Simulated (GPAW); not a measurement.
# 1 ML Co on Ir(111), fcc site, 3 substrate layers: parallel, opposed and spinless runs

Aim: find out whether 1 ML Co on Ir(111), fcc site, 3 substrate layers carries moments, and which collinear order costs least.

Method: PBE; plane waves with GPAW's PAW setups, scalar-relativistic, in GPAW 26.7.0.

Report form: the programs' logs are mostly left out.

### 1. Starting point

The cell holds 4 atoms: 3 Ir and 1 Co. Cell: a = 2.709 Å, b = 2.709 Å, c = 20.506 Å, α = 90.0°, β = 90.0°, γ = 120.0°. pseudomorphic film on the substrate's lattice, hard-sphere layer spacings, unrelaxed, 14 A of vacuum. Vacuum lies along c.

### 2. Start 1: ferro +

Parallel moments need no larger cell; this start tests for a ferromagnetic state only.

order1.py reads:

```python
import json
import numpy as np
from ase import Atoms
from ase.parallel import paropen, parprint
from gpaw import GPAW

atoms = Atoms(['Ir', 'Ir', 'Ir', 'Co'],
    cell=[[2.709068, 0.0, 0.0],
         [-1.354534, 2.346121, 0.0],
         [0.0, 0.0, 20.506495]],
    scaled_positions=[[0.0, 0.0, 0.341355],
         [0.666667, 0.333333, 0.449221],
         [0.333333, 0.666667, 0.557086],
         [0.0, 0.0, 0.658645]],
    pbc=True,
    magmoms=[0.0, 0.0, 0.0, 2.0])
atoms.calc = GPAW(mode={'name': 'pw', 'ecut': 500},
    xc='PBE',
    kpts={'size': (14, 14, 1), 'gamma': True},
    occupations={'name': 'fermi-dirac', 'width': 0.05},
    convergence={'density': 1e-05, 'energy': 1e-05},
    maxiter=250,
    symmetry={'tolerance': 1e-4},
    txt='order1.txt')
e = atoms.get_potential_energy(force_consistent=True)
res = {'free_energy': e, 'energy_sigma0': atoms.get_potential_energy(), 'fermi_energy': atoms.calc.get_fermi_level()}
res['moments'] = atoms.get_magnetic_moments().tolist()
res['total'] = atoms.get_magnetic_moment()
parprint('site moments (muB):', np.round(res['moments'], 3))
parprint(f"total moment: {res['total']:.3f} muB")
parprint(f'free energy: {e:.6f} eV')
atoms.calc.write('order1.gpw')
with paropen('results.json', 'w') as f:
    json.dump(res, f)
```

Started as:

```
> OMP_NUM_THREADS=1 mpirun -n 4 gpaw python order1.py > order1.log
```

Run time: 67 s. Hardware: 4 MPI ranks of Arm Neoverse V1, shared host; peak memory 0.93 GiB; 4.5 min of CPU time.

Spin moment in the augmentation sphere by atom:

```tsv
atom	spin moment in the augmentation sphere (μB)
Ir1	-0.10
Ir2	-0.10
Ir3	0.14
Co4	1.83
```

Read from the output:

| Quantity | Value |
| --- | --- |
| magnetization | 1.727 μB |
| final state | ferromagnetic |

After 26 cycles the largest moment stands at 1.83 μB.

### 3. Run 2 (antiferro q=(0,1/2,0) +-)

Reversing part of the moments tests the sign of the couplings between them.

The cell is doubled to 8 atoms to hold this order. Its mesh is chosen so that both cells sample the same points.

order2.py reads:

```python
import json
import numpy as np
from ase import Atoms
from ase.parallel import paropen, parprint
from gpaw import GPAW

atoms = Atoms(['Ir', 'Ir', 'Ir', 'Ir', 'Ir', 'Ir', 'Co', 'Co'],
    cell=[[2.709068, 0.0, 0.0],
         [-2.709068, 4.692242, 0.0],
         [0.0, 0.0, 20.506495]],
    scaled_positions=[[0.0, 0.0, 0.341355],
         [0.0, 0.5, 0.341355],
         [0.666667, 0.1666665, 0.449221],
         [0.666667, 0.6666665, 0.449221],
         [0.333333, 0.3333335, 0.557086],
         [0.333333, 0.8333335, 0.557086],
         [0.0, 0.0, 0.658645],
         [0.0, 0.5, 0.658645]],
    pbc=True,
    magmoms=[0.0, 0.0, 0.0, 0.0, 0.0, 0.0, 2.0, -2.0])
atoms.calc = GPAW(mode={'name': 'pw', 'ecut': 500},
    xc='PBE',
    kpts={'size': (14, 7, 1), 'gamma': True},
    occupations={'name': 'fermi-dirac', 'width': 0.05},
    convergence={'density': 1e-05, 'energy': 1e-05},
    maxiter=250,
    symmetry={'tolerance': 1e-4},
    txt='order2.txt')
e = atoms.get_potential_energy(force_consistent=True)
res = {'free_energy': e, 'energy_sigma0': atoms.get_potential_energy(), 'fermi_energy': atoms.calc.get_fermi_level()}
res['moments'] = atoms.get_magnetic_moments().tolist()
res['total'] = atoms.get_magnetic_moment()
parprint('site moments (muB):', np.round(res['moments'], 3))
parprint(f"total moment: {res['total']:.3f} muB")
parprint(f'free energy: {e:.6f} eV')
atoms.calc.write('order2.gpw')
with paropen('results.json', 'w') as f:
    json.dump(res, f)
```

Started as:

```
> OMP_NUM_THREADS=1 mpirun -n 4 gpaw python order2.py > order2.log
```

Elapsed: 11 min, on 4 MPI ranks; peak memory 1.9 GiB.

Spin moment in the augmentation sphere by atom:

```tsv
atom	spin moment in the augmentation sphere (μB)
Ir1	-0.03
Ir2	0.03
Ir3	0.08
Ir4	-0.08
Ir5	-0.03
Ir6	0.03
Co7	1.62
Co8	-1.62
```

Numbers from this step:

```yaml
magnetization: 0 μB
final_state: antiferromagnetic
```

It lies 113 meV a seeded atom over the first start, and its largest moment is 1.62 μB against 1.83 μB.

### 4. Run 3 (no spin polarisation)

A run without seeds gives the energy of the state without moments.

nospin.py reads:

```python
import json
import numpy as np
from ase import Atoms
from ase.parallel import paropen, parprint
from gpaw import GPAW

atoms = Atoms(['Ir', 'Ir', 'Ir', 'Co'],
    cell=[[2.709068, 0.0, 0.0],
         [-1.354534, 2.346121, 0.0],
         [0.0, 0.0, 20.506495]],
    scaled_positions=[[0.0, 0.0, 0.341355],
         [0.666667, 0.333333, 0.449221],
         [0.333333, 0.666667, 0.557086],
         [0.0, 0.0, 0.658645]],
    pbc=True)
atoms.calc = GPAW(mode={'name': 'pw', 'ecut': 500},
    xc='PBE',
    kpts={'size': (14, 14, 1), 'gamma': True},
    occupations={'name': 'fermi-dirac', 'width': 0.05},
    convergence={'density': 1e-05, 'energy': 1e-05},
    maxiter=250,
    symmetry={'tolerance': 1e-4},
    txt='nospin.txt')
e = atoms.get_potential_energy(force_consistent=True)
res = {'free_energy': e, 'energy_sigma0': atoms.get_potential_energy(), 'fermi_energy': atoms.calc.get_fermi_level()}
parprint(f'free energy: {e:.6f} eV')
atoms.calc.write('nospin.gpw')
with paropen('results.json', 'w') as f:
    json.dump(res, f)
```

Started as:

```
> OMP_NUM_THREADS=1 mpirun -n 4 gpaw python nospin.py > nospin.log
```

Elapsed: 32 s, on 4 MPI ranks; peak memory 0.82 GiB.

This step gave:

| Item | Value |
| --- | --- |
| final state | non-magnetic (no spin polarisation) |

It lies 271 meV a seeded atom over the first start.

### 5. Energies of the orders

These are free energies at a smearing of 0.05 eV, so its entropy term is in the differences. They are divided by the number of seeded atoms, so that cells of unlike size compare. Wavevectors q in the names are fractions of the reciprocal vectors of the first run's cell.

Orders:

```tsv
start	final state	typed order kept	energy over the lowest (meV a seeded atom)	largest site moment (μB)	net moment (μB a primitive cell)	mesh matched	CPU time (s)
ferro +	ferromagnetic	yes	0	1.831	1.727	yes	268.1
antiferro q=(0,1/2,0) +-	antiferromagnetic	yes	112.9	1.617	0	yes	2674
no spin polarisation	non-magnetic	-	271.2	0	0	yes	127.6
```

### 6. Outcome

```json
{
 "lowest state found": "ferromagnetic (typed ferro +)",
 "largest site moment": "1.83 μB",
 "next state": "antiferromagnetic, 113 meV a seeded atom higher",
 "energy gained by spin polarisation": "271 meV a seeded atom"
}
```

**Reading.** The lowest state found is ferromagnetic, reached from the start ferro +, with moments up to 1.83 μB. The next state costs 113 meV a seeded atom. This is the lowest of 3 finished starts, no proof of the ground state.

[Logs and program files are shortened in this print: banners, set-up blocks, solver, clock and traceback lines can be left out without a mark of their own.]

[Logs are printed without paths, hosts, clocks, repeated set-up lines and the standing remarks that a program may print on its own settings, such as how far it seeks lower states.]

[Hosts, paths, dates, database ids (printed as entryN), source tags and the programs' standing remarks are cut or masked in the printed files.]

[Where a cell is said to come from a database of computed structures, the database is the Materials Project.]
